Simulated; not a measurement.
# Phonon-limited resistivity of ScCd in the Bh ordering

The plan: relax ScCd in the Bh ordering, check its phonons, and, if the lattice is stable, compute its Eliashberg function and ρ(T).

Method: DFT PBE, scalar-relativistic, plane waves, PAW.

The structure was built from a prototype and need not be the compound's stable phase.

## Step 1: Set-up

The structure is hexagonal, space group P-6m2 (No. 187). The conventional cell has a = 3.207 Å, b = 3.207 Å, c = 5.237 Å, α = 90.00°, β = 90.00°, γ = 120.00°. Nearest to Cd lie 6 Cd at 3.21 Å and 6 Sc at 3.21 Å. Nearest to Sc lie 6 Sc at 3.21 Å and 6 Cd at 3.21 Å. Farther neighbours are not listed.

## Step 2: Relaxation

The structure is brought to rest under this functional.

input.yaml

```yaml
crystal:
  lattice:
    - [3.20692, 0.0, 0.0]
    - [-1.60346, 2.77728, 0.0]
    - [0.0, 0.0, 5.2369]
  atoms:
    - { symbol: Cd, position: [0.33333333, 0.66666667, 0.25] }
    - { symbol: Sc, position: [0.66666667, 0.33333333, 0.75] }
kpoints:
  mp_grid: { grid: [12, 12, 6] }
hamiltonian:
  xc: pbe
scf:
  occupations: { method: gaussian, width: 0.1 }
output:
  forces: true
  stress: true
  eigenvalues: true
relax:
  adjacent_minimum: "off"
  f_tol: 0.005
  max_steps: 80
  cell: { stress_tol: 0.05 }
```

Command:

```sh
$ dft run input.yaml --threads 4 --pin off --max-ram 8192MiB --backend cpu --events-out ev --progress --plain --runs-dir out
```

Numbers of over 12 decimals in the logs are rounded to 6 here.

The log of the run:

```text
Engine: dft, aarch64-unknown-linux-gnu
Pseudopotentials: kind: paw
Pseudopotential: Cd, paw, valence charge 20, recommended cutoff 420 eV (normal), Cd.paw
Pseudopotential: Sc, paw, valence charge 11, recommended cutoff 420 eV (normal), Sc.paw
Functional definition: PBE
  parameter kappa = 0.804
  parameter beta = 0.066725
  exchange = pbe_x(kappa = kappa, mu = beta*pi^2/3)
  correlation = pbe_c(beta = beta)
Crystal: 2 atoms, lattice volume = 46.643 Å³
Basis set: ecut = 420 eV, 941 PW (Γ), exchange–correlation on 48×48×72 points (8 copies of the dense FFT grid, shifted against one another)
Bands: 20, of which v1, the nominal top of the filled ones, is band 16 counted from 1 (15 counted from 0)
Symmetry: 12 space group operations
Space group: P-6m2 (ITA 187), of the structure as read, at distance tolerance 3.6e-5 Å
k-points: 76 of 864 (time reversal used)
Non-local potential: Cd, projectors of the file, l = 0: 3, l = 1: 2, l = 2: 2, l = 3: 1
Non-local potential: Sc, projectors of the file, l = 0: 3, l = 1: 2, l = 2: 3, l = 3: 1
PAW form: soft (Blöchl's): semilocal exchange-correlation on the pseudo side does not see the compensation charge
PAW one-centre angular grid: Cd, 590 points (default); XC on 64 Gauss nodes
PAW one-centre angular grid: Sc, 590 points (default); XC on 64 Gauss nodes
Initial density: superposition of atomic densities (neutral atoms: chi_scale 0, normalization atom), corrected by the library's trained network
Initial wavefunctions: pseudopotential atomic-orbital guess
Functional: x = pbe(κ = 0.804, μ = 0.219515), c = pbe(β = 0.066725)
SCF iter   1: F=—  HF=-10390.387329 eV  |F-HF|=—  |Δ(HF+E_count)|=         —  Δρ=2.66e-3  dr2=3.49e-3  ethr=1.77e-3  ⟨swp⟩=3.8  Hψ=5762  notcnv=0
preconditioner: auto → Kerker (q_TF=auto, 2.549 Å⁻¹)  [metal: Δε(μ)=0.008 eV  Ē_g=8.283 eV  σ=0.100 eV  W_gap=0.05  n_scr=10 (ndim 8)  ℏωp=21.1 eV  f_vac=0.000  D(μ)=2.90/eV (n_scr^D=34)]
SCF iter   2: F=—  HF=-10390.387493 eV  |F-HF|=—  |Δ(HF+E_count)|=   1.64e-4  Δρ=1.67e-3  dr2=1.42e-3  ethr=1.13e-5  ⟨swp⟩=2.0  Hψ=2256  notcnv=0
SCF iter   3: F=—  HF=-10390.387413 eV  |F-HF|=—  |Δ(HF+E_count)|=   8.01e-5  Δρ=4.46e-4  dr2=1.27e-4  ethr=4.58e-6  ⟨swp⟩=1.2  Hψ=1536  notcnv=0
SCF iter   4: F=—  HF=-10390.387395 eV  |F-HF|=—  |Δ(HF+E_count)|=   1.87e-5  Δρ=1.18e-4  dr2=6.01e-6  ethr=4.10e-7  ⟨swp⟩=2.9  Hψ=2375  notcnv=0
SCF iter   5: F=—  HF=-10390.387378 eV  |F-HF|=—  |Δ(HF+E_count)|=   1.64e-5  Δρ=3.40e-5  dr2=3.26e-7  ethr=1.94e-8  ⟨swp⟩=2.0  Hψ=2104  notcnv=0
SCF iter   6: F=-10390.387378 eV  HF=-10390.387378 eV  |F-HF|=1.46e-11  |Δ(HF+E_count)|=   8.32e-8  Δρ=8.92e-6  dr2=3.49e-8  ethr=3.23e-10  ⟨swp⟩=4.6  Hψ=4829  notcnv=0
SCF 1 converged in 6 iterations: F = -10390.387378 eV  dr2 = 3.49e-8
  greatest PAW one-centre occupation: 1.000 electrons in one spin orbital (limit 2), on the Cd atom at site 0 (counted from 0), in its partial waves of l = 0
relax step   1: F+E_penalty+E_count = -10390.38737832 eV  Δ(F+E_penalty+E_count) = +0.000e0 eV  max|allowed force component| = 3.007e-17 eV/Å  Δτ_max = 0.0000 Å  P = -0.399 GPa  Ω = 46.643 Å³  (6 SCF iters, dr2 threshold 1.00e-7 eV, accepted)
Crystal: 2 atoms, lattice volume = 46.191 Å³
Basis set: ecut = 420 eV, 905 PW (Γ), exchange–correlation on 48×48×72 points (8 copies of the dense FFT grid, shifted against one another)
Initial density: handed on by an earlier stage of this run
Initial wavefunctions: those handed on with the density
iter 1 solved again at ethr=1.51e-5 eV; its pass at ethr=3.10e-3 eV (dr2=4.70e-3 eV) is discarded
SCF iter   1: F=—  HF=-10390.414837 eV  |F-HF|=—  |Δ(HF+E_count)|=         —  Δρ=2.97e-3  dr2=4.74e-3  ethr=1.51e-5  ⟨swp⟩=1.0  Hψ=7790  notcnv=0
preconditioner: auto → Kerker (q_TF=auto, 2.553 Å⁻¹)  [metal: Δε(μ)=0.014 eV  Ē_g=8.300 eV  σ=0.100 eV  W_gap=0.08  n_scr=10 (ndim 8)  ℏωp=21.2 eV  f_vac=0.000  D(μ)=2.58/eV (n_scr^D=22)]
SCF iter   2: F=—  HF=-10390.414288 eV  |F-HF|=—  |Δ(HF+E_count)|=   5.49e-4  Δρ=1.63e-3  dr2=1.47e-3  ethr=1.51e-5  ⟨swp⟩=1.0  Hψ=1520  notcnv=0
SCF iter   3: F=—  HF=-10390.414152 eV  |F-HF|=—  |Δ(HF+E_count)|=   1.36e-4  Δρ=4.01e-4  dr2=9.41e-5  ethr=4.75e-6  ⟨swp⟩=1.1  Hψ=1527  notcnv=0
SCF iter   4: F=—  HF=-10390.414132 eV  |F-HF|=—  |Δ(HF+E_count)|=   1.93e-5  Δρ=1.11e-4  dr2=6.01e-6  ethr=3.04e-7  ⟨swp⟩=2.5  Hψ=2082  notcnv=0
SCF iter   5: F=—  HF=-10390.414132 eV  |F-HF|=—  |Δ(HF+E_count)|=   2.53e-7  Δρ=3.93e-5  dr2=5.17e-7  ethr=1.94e-8  ⟨swp⟩=2.0  Hψ=2083  notcnv=0
SCF iter   6: F=-10390.414132 eV  HF=-10390.414132 eV  |F-HF|=3.05e-9  |Δ(HF+E_count)|=   4.30e-8  Δρ=1.01e-5  dr2=3.36e-8  ethr=6.45e-10  ⟨swp⟩=4.9  Hψ=5610  notcnv=0
the search or the solves at the SCF's close seem to have found levels that the self-consistency loop had missed (the run counts 1). By its estimate they hold under 1e-12 electrons; where the run keeps them, the occupations were computed again with them
SCF 2 converged in 6 iterations: F = -10390.414132 eV  dr2 = 3.36e-8
relax step   2: F+E_penalty+E_count = -10390.41413187 eV  Δ(F+E_penalty+E_count) = -2.675e-2 eV  max|allowed force component| = 3.238e-17 eV/Å  Δτ_max = 0.0000 Å  P = +0.390 GPa  Ω = 46.191 Å³  energy of the carried Pulay correction = +1.443e-4 eV  (6 SCF iters, dr2 threshold 2.00e-7 eV, accepted)
Crystal: 2 atoms, lattice volume = 47.412 Å³
Basis set: ecut = 420 eV, 929 PW (Γ), exchange–correlation on 48×48×72 points (8 copies of the dense FFT grid, shifted against one another)
iter 1 solved again at ethr=1.42e-4 eV; its pass at ethr=3.10e-3 eV (dr2=4.41e-2 eV) is discarded
SCF iter   1: F=—  HF=-10390.429609 eV  |F-HF|=—  |Δ(HF+E_count)|=         —  Δρ=5.48e-3  dr2=4.42e-2  ethr=1.42e-4  ⟨swp⟩=1.0  Hψ=7950  notcnv=0
preconditioner: auto → Kerker (q_TF=auto, 2.542 Å⁻¹)  [metal: Δε(μ)=0.073 eV  Ē_g=8.307 eV  σ=0.100 eV  W_gap=0.37  n_scr=20 (ndim 8)  ℏωp=20.9 eV  f_vac=0.000  D(μ)=1.62/eV (n_scr^D=8)]
SCF iter   2: F=—  HF=-10390.423287 eV  |F-HF|=—  |Δ(HF+E_count)|=   6.32e-3  Δρ=2.59e-3  dr2=1.13e-2  ethr=1.42e-4  ⟨swp⟩=2.0  Hψ=1907  notcnv=0
SCF iter   3: F=—  HF=-10390.421084 eV  |F-HF|=—  |Δ(HF+E_count)|=   2.20e-3  Δρ=7.24e-4  dr2=9.18e-4  ethr=3.64e-5  ⟨swp⟩=1.9  Hψ=1661  notcnv=0
SCF iter   4: F=—  HF=-10390.420871 eV  |F-HF|=—  |Δ(HF+E_count)|=   2.13e-4  Δρ=2.47e-4  dr2=3.53e-5  ethr=2.96e-6  ⟨swp⟩=2.0  Hψ=1714  notcnv=0
SCF iter   5: F=—  HF=-10390.420863 eV  |F-HF|=—  |Δ(HF+E_count)|=   8.39e-6  Δρ=8.89e-5  dr2=4.76e-6  ethr=1.14e-7  ⟨swp⟩=2.1  Hψ=2379  notcnv=0
SCF iter   6: F=—  HF=-10390.420862 eV  |F-HF|=—  |Δ(HF+E_count)|=   6.17e-7  Δρ=2.47e-5  dr2=3.08e-7  ethr=1.54e-8  ⟨swp⟩=2.0  Hψ=2073  notcnv=0
SCF iter   7: F=-10390.420862 eV  HF=-10390.420862 eV  |F-HF|=3.18e-9  |Δ(HF+E_count)|=   5.71e-8  Δρ=5.92e-6  dr2=2.05e-8  ethr=6.45e-10  ⟨swp⟩=5.0  Hψ=5457  notcnv=0
the search or the solves at the SCF's close seem to have found levels that the self-consistency loop had missed (the run counts 1). By its estimate they hold under 1e-12 electrons; where the run keeps them, the occupations were computed again with them
SCF 3 converged in 7 iterations: F = -10390.420862 eV  dr2 = 2.05e-8
relax step   3: F+E_penalty+E_count = -10390.42086241 eV  Δ(F+E_penalty+E_count) = -6.731e-3 eV  max|allowed force component| = 2.978e-17 eV/Å  Δτ_max = 0.0000 Å  P = -0.458 GPa  Ω = 47.412 Å³  energy of the carried Pulay correction = -1.380e-4 eV  (7 SCF iters, dr2 threshold 2.00e-7 eV, accepted)
[...]
relax step   4: F+E_penalty+E_count = -10390.42419389 eV  Δ(F+E_penalty+E_count) = -3.331e-3 eV  max|allowed force component| = 5.320e-17 eV/Å  Δτ_max = 0.0000 Å  P = +0.021 GPa  Ω = 46.796 Å³  energy of the carried Pulay correction = +7.295e-6 eV  (6 SCF iters, dr2 threshold 2.00e-7 eV, accepted)
[...]
relax step   5: F+E_penalty+E_count = -10390.42423606 eV  Δ(F+E_penalty+E_count) = -4.218e-5 eV  max|allowed force component| = 6.014e-17 eV/Å  Δτ_max = 0.0000 Å  P = +0.023 GPa  Ω = 46.818 Å³  energy of the carried Pulay correction = +3.212e-6 eV  (5 SCF iters, dr2 threshold 2.15e-8 eV, accepted)
Initial wavefunctions: pseudopotential atomic-orbital guess (no wavefunctions were taken with the density)
iter 1 solved again at ethr=1.15e-8 eV; its pass at ethr=3.10e-3 eV (dr2=3.57e-6 eV) is discarded
SCF iter   1: F=—  HF=-10390.424200 eV  |F-HF|=—  |Δ(HF+E_count)|=         —  Δρ=1.03e-4  dr2=7.36e-7  ethr=1.15e-8  ⟨swp⟩=3.0  Hψ=9611  notcnv=0
preconditioner: auto → Kerker (q_TF=auto, 2.547 Å⁻¹)  [metal: Δε(μ)=0.072 eV  Ē_g=8.223 eV  σ=0.100 eV  W_gap=0.37  n_scr=22 (ndim 8)  ℏωp=21.0 eV  f_vac=0.000  D(μ)=2.04/eV (n_scr^D=22)]
SCF iter   2: F=—  HF=-10390.424221 eV  |F-HF|=—  |Δ(HF+E_count)|=   2.11e-5  Δρ=5.43e-5  dr2=2.00e-7  ethr=2.37e-9  ⟨swp⟩=2.0  Hψ=2350  notcnv=0
SCF iter   3: F=—  HF=-10390.424222 eV  |F-HF|=—  |Δ(HF+E_count)|=   4.20e-7  Δρ=2.17e-6  dr2=1.94e-9  ethr=6.46e-10  ⟨swp⟩=2.0  Hψ=2474  notcnv=0
SCF iter   4: F=—  HF=-10390.424222 eV  |F-HF|=—  |Δ(HF+E_count)|=  8.09e-10  Δρ=7.09e-7  dr2=2.89e-10  ethr=6.25e-12  ⟨swp⟩=2.6  Hψ=2590  notcnv=0
SCF iter   5: F=—  HF=-10390.424222 eV  |F-HF|=—  |Δ(HF+E_count)|=  1.64e-11  Δρ=2.25e-7  dr2=5.45e-11  ethr=1.00e-12  ⟨swp⟩=2.3  Hψ=2280  notcnv=0
SCF iter   6: F=-10390.424222 eV  HF=-10390.424222 eV  |F-HF|=1.82e-12  |Δ(HF+E_count)|=  7.28e-12  Δρ=4.93e-8  dr2=1.27e-12  ethr=1.00e-12  ⟨swp⟩=4.9  Hψ=5313  notcnv=0
SCF 6 converged in 6 iterations: F = -10390.424222 eV  dr2 = 1.27e-12
relax step   6: F+E_penalty+E_count = -10390.42422157 eV  Δ(F+E_penalty+E_count) = +1.450e-5 eV  max|allowed force component| = 5.320e-17 eV/Å  Δτ_max = 0.0000 Å  P = +0.016 GPa  Ω = 46.818 Å³  stress off target by 2.53e-2 GPa  SCF on the basis re-selected at this cell (its energy is not comparable with the rows above)  (6 SCF iters)
basis re-selected at this cell: Δ(F+E_penalty+E_count) = +1.450e-5 eV, ΔP = -0.007 GPa vs the last step (what re-selecting the basis moved, of the pressure what is left beyond the Pulay correction that the steps carried, after the strain that the cell walked since its last selection, with what the two solves' SCF thresholds leave and, on support functions, any second-order correction that the steps lacked; it is no m [...]
SCF converged after 6 iterations
Free energy (F): -10390.424222 eV
Harris-Foulkes:  -10390.424222 eV  (|F-HF|=1.82e-12)
Internal energy: -10390.414031 eV  (E = F + TS)
E sigma→0 (E₀):  -10390.419126 eV
Entropy (-TS):   -0.010190 eV (-5.095 meV/atom)
Fermi energy:    11.559204 eV
--- Per-component energies (eV) ---
  E_band       = -594.419305
  E_kinetic    = 764.994569
  E_local      = -4195.167511  (includes V_loc(G=0)·N_el)
  E_nonlocal   = 114.186917
  E_hartree    = 1862.831544
  E_xc         = -281.621347
  E_vxc        = -351.535635  (∫ρ·V_xc dr)
  E_paw        = -5036.423811  (= ΣΔE_a)
  E_vpaw       = -652.560757  (= ΣTr[D̂ρ^β])
  E_aug_tail   = 0.000023  (compensation charges beyond the density's cutoff)
  E_ewald      = -3619.214414
  E_smearing   = -0.010190  (= −TS)
  E_closure    = -0.000000  (closes the sum)
  Σ components = -10390.424222   (vs F -10390.424222, Δ=0.00e0)
--- Forces (eV/Å), atoms counted from 1 ---
  atom   1  Cd     0.00000000     0.00000000    -0.00000000
  atom   2  Sc    -0.00000000    -0.00000000     0.00000000
  max |Σ_I F_I| component: 7.86e-17 eV/Å
--- Stress (GPa, compression-positive) ---
        0.011121       0.000000      -0.000000
        0.000000       0.011121      -0.000000
       -0.000000      -0.000000       0.025318
  P = ⅓ Tr σ = 0.0159 GPa (0.159 kbar)
--- Band table (eV; the first three rows and the last of 76) ---
  k-point 0: bands = [... 12 lower, 3.2982, 4.4923, 10.4402, 11.1544, 12.9508, 12.9508, 14.1477, 14.1477]
  k-point 1: bands = [... 12 lower, 3.2980, 4.6807, 9.3969, 11.7213, 12.9729, 12.9729, 14.1358, 14.1358]
  k-point 2: bands = [... 12 lower, 3.2975, 5.1963, 8.0468, 12.0498, 13.0204, 13.0204, 14.1081, 14.1081]
  k-point 75: bands = [... 12 lower, 3.2453, 10.1803, 10.9318, 11.1365, 11.8716, 12.6951, 13.6017, 15.8358]
--- Relaxed structure (5 steps of the walk, 5 accepted, 1 SCFs on fresh bases) ---
  F+E_penalty+E_count = -10390.42422157 eV   max|allowed force component| = 5.320e-17 eV/Å   (the final SCF, on the basis selected at the relaxed cell)
  cell:  # Å, volume = 46.8180 Å³
    - [3.305237, 1.0915060922607562e-17, 0]
    - [-1.652619, 2.862420, 0]
    - [0, 0, 4.948534]
  atoms:
    - { symbol: Cd, position: [0.333333, 0.666667, 0.250000] }
    - { symbol: Sc, position: [0.666667, 0.333333, 0.75] }
```

Wall time 9.9 s (4 threads of Arm Neoverse V2, shared host); peak memory 0.43 GiB.

Relaxation path:

```
step  energy less that of the first step (eV)  largest force component (eV/Å)  pressure (GPa)  volume (Å³)
   1                                   0.0000                          0.0000           -0.40        46.64
   2                                  -0.0268                          0.0000            0.39        46.19
   3                                  -0.0335                          0.0000           -0.46        47.41
   4                                  -0.0368                          0.0000            0.02        46.80
   5                                  -0.0369                          0.0000            0.02        46.82
  6*                                  -0.0368                          0.0000            0.02        46.82
```

Relaxation steps marked * repeat the geometry before them on a plane-wave basis chosen anew for their cell, so energy and pressure can jump there.

Forces are held to the 12 operations that the run works with; a distortion that breaks them can't arise in this run.

```
conventional cell, symmetrised  before  after  change
                         a (Å)   3.207  3.305  +3.1 %
                         b (Å)   3.207  3.305  +3.1 %
                         c (Å)   5.237  4.949  -5.5 %
              volume (Å³/atom)   23.32  23.41  +0.4 %
```

Final coordinates:

```xyz
2
Lattice="3.3052 0.0000 0.0000 -1.6526 2.8624 0.0000 0.0000 0.0000 4.9485" Properties=species:S:1:pos:R:3 pbc="T T T"
Cd    0.0000    1.9083    1.2371
Sc    1.6526    0.9541    3.7114
```

This step gave:

```
pressure          : 0.01585 GPa
volume per atom   : 23.41 Å³
metallic on mesh  : yes
gap on the k-mesh : 0 eV
```

The largest force is now zero by symmetry and the largest stress component 0.025 GPa.

## Step 3: Relaxing tightly for phonons

No force is left; the cell is relaxed once more with another smearing and tight thresholds.

input.yaml, the sections that differ from step 2:

```yaml
crystal:
  lattice:
    - [3.3052374842, 0.0, 0.0]
    - [-1.6526187421, 2.8624196269, 0.0]
    - [0.0, 0.0, 4.94853434]
  atoms:
    - { symbol: Cd, position: [0.3333333333, 0.6666666667, 0.25] }
    - { symbol: Sc, position: [0.6666666667, 0.3333333333, 0.75] }
scf:
  occupations: { method: methfessel_paxton, width: 0.2 }
relax:
  adjacent_minimum: "off"
  f_tol: 0.001
  max_steps: 60
  cell: { stress_tol: 0.01 }
# kpoints, hamiltonian, output: as in step 2
```

The log of the run:

```text
[the first part of the log is left out]
  E_hartree    = 1862.372315
  E_xc         = -281.633005
  E_vxc        = -351.551568  (∫ρ·V_xc dr)
  E_paw        = -5036.419919  (= ΣΔE_a)
  E_vpaw       = -652.554712  (= ΣTr[D̂ρ^β])
  E_aug_tail   = 0.000023  (compensation charges beyond the density's cutoff)
  E_ewald      = -3620.012429
  E_smearing   = 0.007113  (= −TS)
  E_closure    = -0.000000  (closes the sum)
  Σ components = -10390.417029   (vs F -10390.417029, Δ=0.00e0)
[...]
--- Stress (GPa, compression-positive) ---
       -0.000703       0.000000      -0.000000
        0.000000      -0.000703      -0.000000
       -0.000000      -0.000000       0.003254
  P = ⅓ Tr σ = 0.0006 GPa (0.006 kbar)
--- Band table (eV; the first three rows and the last of 76) ---
[...]
--- Relaxed structure (3 steps of the walk, 3 accepted, 1 SCFs on fresh bases) ---
[...]
cell:  # Å, volume = 46.7859 Å³
    - [3.304183, -1.170226630503311e-19, 0]
    - [-1.652092, 2.861507, 0]
    - [0, 0, 4.948296]
  atoms:
    - { symbol: Cd, position: [0.333333, 0.666667, 0.25] }
    - { symbol: Sc, position: [0.666667, 0.333333, 0.750000] }
```

Run time: 5.7 s. Hardware: 4 threads; peak memory 0.43 GiB.

Little changed from the start: no atom moved by 0.005 Å and no cell edge by 0.1 %.

This step gave:

```
pressure        : 6.16e-4 GPa
volume per atom : 23.39 Å³
```

The largest force is now zero by symmetry and the largest stress component 0.0033 GPa, small enough for phonons.

(Part 1 of 4 ends here.)

[Logs are printed without paths, hosts, clocks, repeated set-up lines and the standing remarks that a program may print on its own settings, such as how far it seeks lower states.]

[Hosts, paths, dates, database ids (printed as entryN), source tags and the programs' standing remarks are cut or masked in the printed files.]
